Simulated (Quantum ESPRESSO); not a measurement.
## two Fe on Si sites of Si, 5.43 Å apart: parallel and opposed starts

Does two Fe on Si sites of Si, 5.43 Å apart prefer parallel or opposed moments?

Calculated with Quantum ESPRESSO 7.5; PBE; plane waves with GBRV 1.5 PBE potentials, no spin-orbit coupling.

### Step 1. The structure

The cell holds 16 atoms: 2 Fe and 14 Si. Cell: a = 7.681 Å, b = 7.681 Å, c = 7.681 Å, α = 60.0°, β = 60.0°, γ = 60.0°. It derives from Si.

Coordinates:

```cif
data_structure
_symmetry_space_group_name_H-M 'P 1'
_symmetry_Int_Tables_number 1
_cell_length_a 7.6806
_cell_length_b 7.6806
_cell_length_c 7.6806
_cell_angle_alpha 60.000
_cell_angle_beta 60.000
_cell_angle_gamma 60.000
_cell_volume 320.38
loop_
_atom_site_label
_atom_site_type_symbol
_atom_site_fract_x
_atom_site_fract_y
_atom_site_fract_z
_atom_site_occupancy
Fe1 Fe 0.00000 0.00000 0.00000 1
Si2 Si 0.12500 0.12500 0.12500 1
Si3 Si 0.00000 0.00000 0.50000 1
Si4 Si 0.12500 0.12500 0.62500 1
Si5 Si 0.00000 0.50000 0.00000 1
Si6 Si 0.12500 0.62500 0.12500 1
Si7 Si 0.00000 0.50000 0.50000 1
Si8 Si 0.12500 0.62500 0.62500 1
Si9 Si 0.50000 0.00000 0.00000 1
Si10 Si 0.62500 0.12500 0.12500 1
Si11 Si 0.50000 0.00000 0.50000 1
Si12 Si 0.62500 0.12500 0.62500 1
Si13 Si 0.50000 0.50000 0.00000 1
Si14 Si 0.62500 0.62500 0.12500 1
Fe15 Fe 0.50000 0.50000 0.50000 1
Si16 Si 0.62500 0.62500 0.62500 1
```

The lattice constants of the host were typed from memory of published values.

### Step 2. Start 1: ferro ++

The signs are those of the starting moments on the seeded atoms, the atoms that are given a moment.

Contents of pw.in:

```
&CONTROL
  calculation = 'scf'
  prefix = 'pwscf'
  outdir = './tmp'
  pseudo_dir = './pseudo'
  disk_io = 'nowf'
/
&SYSTEM
  ibrav = 0
  celldm(1) = 8
  nat = 16
  ntyp = 2
  ecutwfc = 40
  ecutrho = 280
  nbnd = 64
  occupations = 'smearing'
  smearing = 'fd'
  degauss = 0.00367493
  nspin = 2
  starting_magnetization(1) = 0.2188
  starting_magnetization(2) = 0
/
&ELECTRONS
  conv_thr = 3.2d-08
  electron_maxstep = 150
  mixing_beta = 0.3
/
ATOMIC_SPECIES
Fe     55.8450 fe_pbe_v1.5.uspp.F.UPF
Si     28.0850 si_pbe_v1.uspp.F.UPF
CELL_PARAMETERS alat
   0.0000000000000    1.2828878228553    1.2828878228553
   1.2828878228553    0.0000000000000    1.2828878228553
   1.2828878228553    1.2828878228553    0.0000000000000
ATOMIC_POSITIONS crystal
Fe      0.0000000000    0.0000000000    0.0000000000
Si      0.1250000000    0.1250000000    0.1250000000
Si      0.0000000000    0.0000000000    0.5000000000
Si      0.1250000000    0.1250000000    0.6250000000
Si      0.0000000000    0.5000000000    0.0000000000
Si      0.1250000000    0.6250000000    0.1250000000
Si      0.0000000000    0.5000000000    0.5000000000
Si      0.1250000000    0.6250000000    0.6250000000
Si      0.5000000000    0.0000000000    0.0000000000
Si      0.6250000000    0.1250000000    0.1250000000
Si      0.5000000000    0.0000000000    0.5000000000
Si      0.6250000000    0.1250000000    0.6250000000
Si      0.5000000000    0.5000000000    0.0000000000
Si      0.6250000000    0.6250000000    0.1250000000
Fe      0.5000000000    0.5000000000    0.5000000000
Si      0.6250000000    0.6250000000    0.6250000000
K_POINTS automatic
4 4 4 0 0 0
```

Started as:

```bash
> OMP_NUM_THREADS=1 mpirun -n 4 pw.x -nk 4 -in pw.in > pw.out
```

The log of the run:

```text
Program PWSCF v.7.5 starts

     Found identity + ( -0.5000 -0.5000  0.5000) symmetry
     This is a supercell, fractional translations are disabled
     Message from routine setup:
     using ibrav=0 with symmetry is DISCOURAGED, use correct ibrav instead

     K-points division:     npool     =       4
     Subspace diagonalization in iterative solution of the eigenvalue problem:

     G-vector sticks info
     --------------------
     sticks:   dense  smooth     PW     G-vecs:    dense   smooth      PW
     Sum        4069    2335    649               171471    74129   10849

     Using Slab Decomposition

     bravais-lattice index     =            0
     lattice parameter (alat)  =       8.0000  a.u.
     unit-cell volume          =    2162.0514 (a.u.)^3
     number of atoms/cell      =           16
     number of atomic types    =            2
     number of electrons       =        88.00
     number of Kohn-Sham states=           64
     kinetic-energy cutoff     =      40.0000  Ry
     charge density cutoff     =     280.0000  Ry
     scf convergence threshold =      3.2E-08
     mixing beta               =       0.3000
     number of iterations used =            8  plain     mixing
     Exchange-correlation= SLA  PW   PBE  PBE
                           (   1   4   3   4   0   0   0)

     celldm(1)=   8.000000  celldm(2)=   0.000000  celldm(3)=   0.000000
     celldm(4)=   0.000000  celldm(5)=   0.000000  celldm(6)=   0.000000

     crystal axes: (cart. coord. in units of alat)
               a(1) = (   0.000000   1.282888   1.282888 )
               a(2) = (   1.282888   0.000000   1.282888 )
               a(3) = (   1.282888   1.282888   0.000000 )

     reciprocal axes: (cart. coord. in units 2 pi/alat)
               b(1) = ( -0.389746  0.389746  0.389746 )
               b(2) = (  0.389746 -0.389746  0.389746 )
               b(3) = (  0.389746  0.389746 -0.389746 )

     PseudoPot. # 1 for Fe read from file:
     fe_pbe_v1.5.uspp.F.UPF
     Pseudo is Ultrasoft + core correction, Zval = 16.0
     Generated by new atomic code, or converted to UPF format
     Using radial grid of  861 points,  6 beta functions with:
                l(1) =   0
                l(2) =   0
                l(3) =   1
                l(4) =   1
                l(5) =   2
                l(6) =   2
     Q(r) pseudized with  8 coefficients,  rinner =    1.000   1.000   1.000
                                                       1.000   1.000

     PseudoPot. # 2 for Si read from file:
     si_pbe_v1.uspp.F.UPF
     Pseudo is Ultrasoft + core correction, Zval =  4.0
     Generated by new atomic code, or converted to UPF format
     Using radial grid of  899 points,  6 beta functions with:
                l(1) =   0
                l(2) =   0
                l(3) =   1
                l(4) =   1
                l(5) =   2
                l(6) =   2
     Q(r) pseudized with  8 coefficients,  rinner =    0.900   0.900   0.900
                                                       0.900   0.900

     atomic species   valence    mass     pseudopotential
     Fe               16.00    55.84500     Fe( 1.00)
     Si                4.00    28.08500     Si( 1.00)

     Starting magnetic structure
     atomic species   magnetization
     Fe              0.219
     Si              0.000

     24 Sym. Ops. (no inversion) found

   Cartesian axes

     site n.     atom                  positions (alat units)
         1        Fe     tau(   1) = (   0.0000000   0.0000000   0.0000000  )
         2        Si     tau(   2) = (   0.3207220   0.3207220   0.3207220  )
         3        Si     tau(   3) = (   0.6414439   0.6414439   0.0000000  )
         4        Si     tau(   4) = (   0.9621659   0.9621659   0.3207220  )
         5        Si     tau(   5) = (   0.6414439   0.0000000   0.6414439  )
         6        Si     tau(   6) = (   0.9621659   0.3207220   0.9621659  )
         7        Si     tau(   7) = (   1.2828878   0.6414439   0.6414439  )
         8        Si     tau(   8) = (   1.6036098   0.9621659   0.9621659  )
         9        Si     tau(   9) = (   0.0000000   0.6414439   0.6414439  )
        10        Si     tau(  10) = (   0.3207220   0.9621659   0.9621659  )
        11        Si     tau(  11) = (   0.6414439   1.2828878   0.6414439  )
        12        Si     tau(  12) = (   0.9621659   1.6036098   0.9621659  )
        13        Si     tau(  13) = (   0.6414439   0.6414439   1.2828878  )
        14        Si     tau(  14) = (   0.9621659   0.9621659   1.6036098  )
        15        Fe     tau(  15) = (   1.2828878   1.2828878   1.2828878  )
        16        Si     tau(  16) = (   1.6036098   1.6036098   1.6036098  )

     number of k points=     8  Fermi-Dirac smearing, width (Ry)=  0.0037
                       cart. coord. in units 2pi/alat
        k(    1) = (   0.0000000   0.0000000   0.0000000), wk =   0.0156250
        k(    2) = (   0.0974364   0.0974364  -0.0974364), wk =   0.1250000
        k(    3) = (  -0.1948728  -0.1948728   0.1948728), wk =   0.0625000
        k(    4) = (   0.1948728   0.0000000   0.0000000), wk =   0.0937500
        k(    5) = (  -0.0974364  -0.2923093   0.2923093), wk =   0.3750000
        k(    6) = (   0.0000000  -0.1948728   0.1948728), wk =   0.1875000
        k(    7) = (  -0.3897457   0.0000000   0.0000000), wk =   0.0468750
        k(    8) = (  -0.3897457   0.1948728   0.0000000), wk =   0.0937500

     Dense  grid:   171471 G-vectors     FFT dimensions: (  80,  80,  80)

     Smooth grid:    74129 G-vectors     FFT dimensions: (  60,  60,  60)

     Check: negative core charge=   -0.000009
     Generating pointlists ...
     new r_m :   0.2291 (alat units)  1.8332 (a.u.) for type    1
     new r_m :   0.2291 (alat units)  1.8332 (a.u.) for type    2

     Initial potential from superposition of free atoms

     starting charge      85.9906, renormalised to      88.0000
     Starting wfcs are   82 randomized atomic wfcs

     Self-consistent Calculation

     iteration #  1     ecut=    40.00 Ry     beta= 0.30
     Davidson diagonalization with overlap
     ethr =  1.00E-02,  avg # of iterations =  4.2

     total energy              =    -630.13461049 Ry
     estimated scf accuracy    <      11.89109129 Ry

     total magnetization       =     1.38 Bohr mag/cell
     absolute magnetization    =     1.66 Bohr mag/cell

     iteration #  2     ecut=    40.00 Ry     beta= 0.30
     Davidson diagonalization with overlap
     ethr =  1.00E-02,  avg # of iterations =  3.4

     total energy              =    -631.97457029 Ry
     estimated scf accuracy    <      63.34059362 Ry

     total magnetization       =     0.14 Bohr mag/cell
     absolute magnetization    =     0.34 Bohr mag/cell

     iteration #  3     ecut=    40.00 Ry     beta= 0.30
     Davidson diagonalization with overlap
     ethr =  1.00E-02,  avg # of iterations =  4.6

     total energy              =    -634.51397420 Ry
     estimated scf accuracy    <       1.97652116 Ry

     total magnetization       =     4.76 Bohr mag/cell
     absolute magnetization    =     5.80 Bohr mag/cell

     [... further iterations left out ...]

     iteration # 16     ecut=    40.00 Ry     beta= 0.30
     Davidson diagonalization with overlap
     ethr =  1.28E-09,  avg # of iterations =  1.1

     total energy              =    -634.73567385 Ry
     estimated scf accuracy    <       0.00000022 Ry

     total magnetization       =     3.10 Bohr mag/cell
     absolute magnetization    =     4.74 Bohr mag/cell

     iteration # 17     ecut=    40.00 Ry     beta= 0.30
     Davidson diagonalization with overlap
     ethr =  2.47E-10,  avg # of iterations =  1.5

     total energy              =    -634.73567388 Ry
     estimated scf accuracy    <       0.00000020 Ry

     total magnetization       =     3.10 Bohr mag/cell
     absolute magnetization    =     4.74 Bohr mag/cell

     iteration # 18     ecut=    40.00 Ry     beta= 0.30
     Davidson diagonalization with overlap
     ethr =  2.30E-10,  avg # of iterations =  1.5

     total energy              =    -634.73567390 Ry
     estimated scf accuracy    <       0.00000004 Ry

     total magnetization       =     3.10 Bohr mag/cell
     absolute magnetization    =     4.74 Bohr mag/cell

     iteration # 19     ecut=    40.00 Ry     beta= 0.30
     Davidson diagonalization with overlap
     ethr =  4.47E-11,  avg # of iterations =  2.1

     Magnetic moment per site  (integrated on atomic sphere of radius R)
     atom   1 (R=0.229)  charge= 14.1469  magn=  1.7925
     atom   2 (R=0.229)  charge=  1.8106  magn= -0.0542
     atom   3 (R=0.229)  charge=  1.8139  magn=  0.0047
     atom   4 (R=0.229)  charge=  1.8106  magn= -0.0542
     atom   5 (R=0.229)  charge=  1.8139  magn=  0.0047
     atom   6 (R=0.229)  charge=  1.8106  magn= -0.0542
     atom   7 (R=0.229)  charge=  1.8139  magn=  0.0047
     atom   8 (R=0.229)  charge=  1.8106  magn= -0.0541
     atom   9 (R=0.229)  charge=  1.8139  magn=  0.0047
     atom  10 (R=0.229)  charge=  1.8106  magn= -0.0542
     atom  11 (R=0.229)  charge=  1.8139  magn=  0.0047
     atom  12 (R=0.229)  charge=  1.8106  magn= -0.0541
     atom  13 (R=0.229)  charge=  1.8139  magn=  0.0047
     atom  14 (R=0.229)  charge=  1.8106  magn= -0.0541
     atom  15 (R=0.229)  charge= 14.1468  magn=  1.7921
     atom  16 (R=0.229)  charge=  1.8106  magn= -0.0541

     End of self-consistent calculation

     [... lines left out ...]
     the Fermi energy is     6.4546 ev

!    total energy              =    -634.73567391 Ry
     estimated scf accuracy    <          8.9E-09 Ry
     smearing contrib. (-TS)   =      -0.00565209 Ry
     internal energy E=F+TS    =    -634.73002182 Ry

     The total energy is F=E-TS. E is the sum of the following terms:
     one-electron contribution =    -466.80389977 Ry
     hartree contribution      =     265.13887491 Ry
     xc contribution           =    -118.30372747 Ry
     ewald contribution        =    -314.76126949 Ry

     total magnetization       =     3.10 Bohr mag/cell
     absolute magnetization    =     4.74 Bohr mag/cell

     convergence has been achieved in  19 iterations

=------------------------------------------------------------------------------=
   JOB DONE.
=------------------------------------------------------------------------------=
```

It took 2.4 min on 4 MPI ranks of Arm Neoverse V1, shared host; peak memory 1.5 GiB; 9.7 min of CPU time.

Spin moment in the atom's sphere by atom:

```csv
atom,spin moment in the atom's sphere (μB)
Fe1,1.79
Si2,-0.05
Si3,0.00
Si4,-0.05
Si5,0.00
Si6,-0.05
Si7,0.00
Si8,-0.05
Si9,0.00
Si10,-0.05
Si11,0.00
Si12,-0.05
Si13,0.00
Si14,-0.05
Fe15,1.79
Si16,-0.05
```

Numbers from this step:

| Item | Value |
| --- | --- |
| smearing term TS | 0.07690 eV |
| magnetization | 3.099 μB |
| absolute magnetization | 4.741 μB |
| final state | ferromagnetic |

Spin density in the ac plane at fractional y = 0.000, with atoms of Fe and Si within 0.2 Å of it.

Ten even steps from '_' (0.0 e/Å³) to '@' (3.4 e/Å³), each cell a mean:
```
%%==____________________________________--
....______________________________________
__________________________________________
__________________________________________
__________________________________________
__________________________________________
__________________________________________
__________________________________________
__________________________________________
__________________________________________
__________________________________________
__________________________________________
__________________________________________
__________________________________________
__________________________________________
__________________________________________
__________________________________________
__________________________________________
__________________________________________
--____________________________________..==
@@--__________________________________..%%
```
Columns run along a (7.7 Å), rows up along c (7.7 Å). Atoms in or near the plane, at fractional coordinates: Fe at (0.00, 0.00), Si at (0.00, 0.50), Si at (0.50, 0.00), Si at (0.50, 0.50).

Valence density in the ac plane at fractional y = 0.000, with atoms of Fe and Si within 0.2 Å of it. It is the smooth field of the valence electrons, not physical close to the nuclei.

Values in e/Å³, 11 rows by 16 columns, each cell a mean:
```
13  5  0  0  0  0  0  0  0  0  0  0  0  0  0  5
 1  1  0  0  0  0  0  0  0  0  0  0  0  0  0  0
 0  0  0  0  0  0  0  0  0  0  0  0  0  0  0  0
 0  0  0  0  0  0  0  0  0  0  0  0  0  0  0  0
 0  0  0  0  0  0  0  0  0  0  0  0  0  0  0  0
 1  0  0  0  0  0  0  0  1  0  0  0  0  0  0  0
 0  0  0  0  0  0  0  0  0  0  0  0  0  0  0  0
 0  0  0  0  0  0  0  0  0  0  0  0  0  0  0  0
 0  0  0  0  0  0  0  0  0  0  0  0  0  0  0  0
 1  0  0  0  0  0  0  0  0  0  0  0  0  0  1  1
14  3  0  0  0  0  0  0  1  0  0  0  0  0  2 15
```
Columns run along a (7.7 Å), rows up along c (7.7 Å). Atoms in or near the plane, at fractional coordinates: Fe at (0.00, 0.00), Si at (0.00, 0.50), Si at (0.50, 0.00), Si at (0.50, 0.50).

(Continued in part 2 of 2.)

[Logs and program files are shortened in this print: banners, set-up blocks, solver, clock and traceback lines can be left out without a mark of their own.]

[Logs are printed without paths, hosts, clocks, repeated set-up lines and the standing remarks that a program may print on its own settings, such as how far it seeks lower states.]

[Hosts, paths, dates, database ids (printed as entryN), source tags and the programs' standing remarks are cut or masked in the printed files.]

[Where a cell is said to come from a database of computed structures, the database is the Materials Project.]
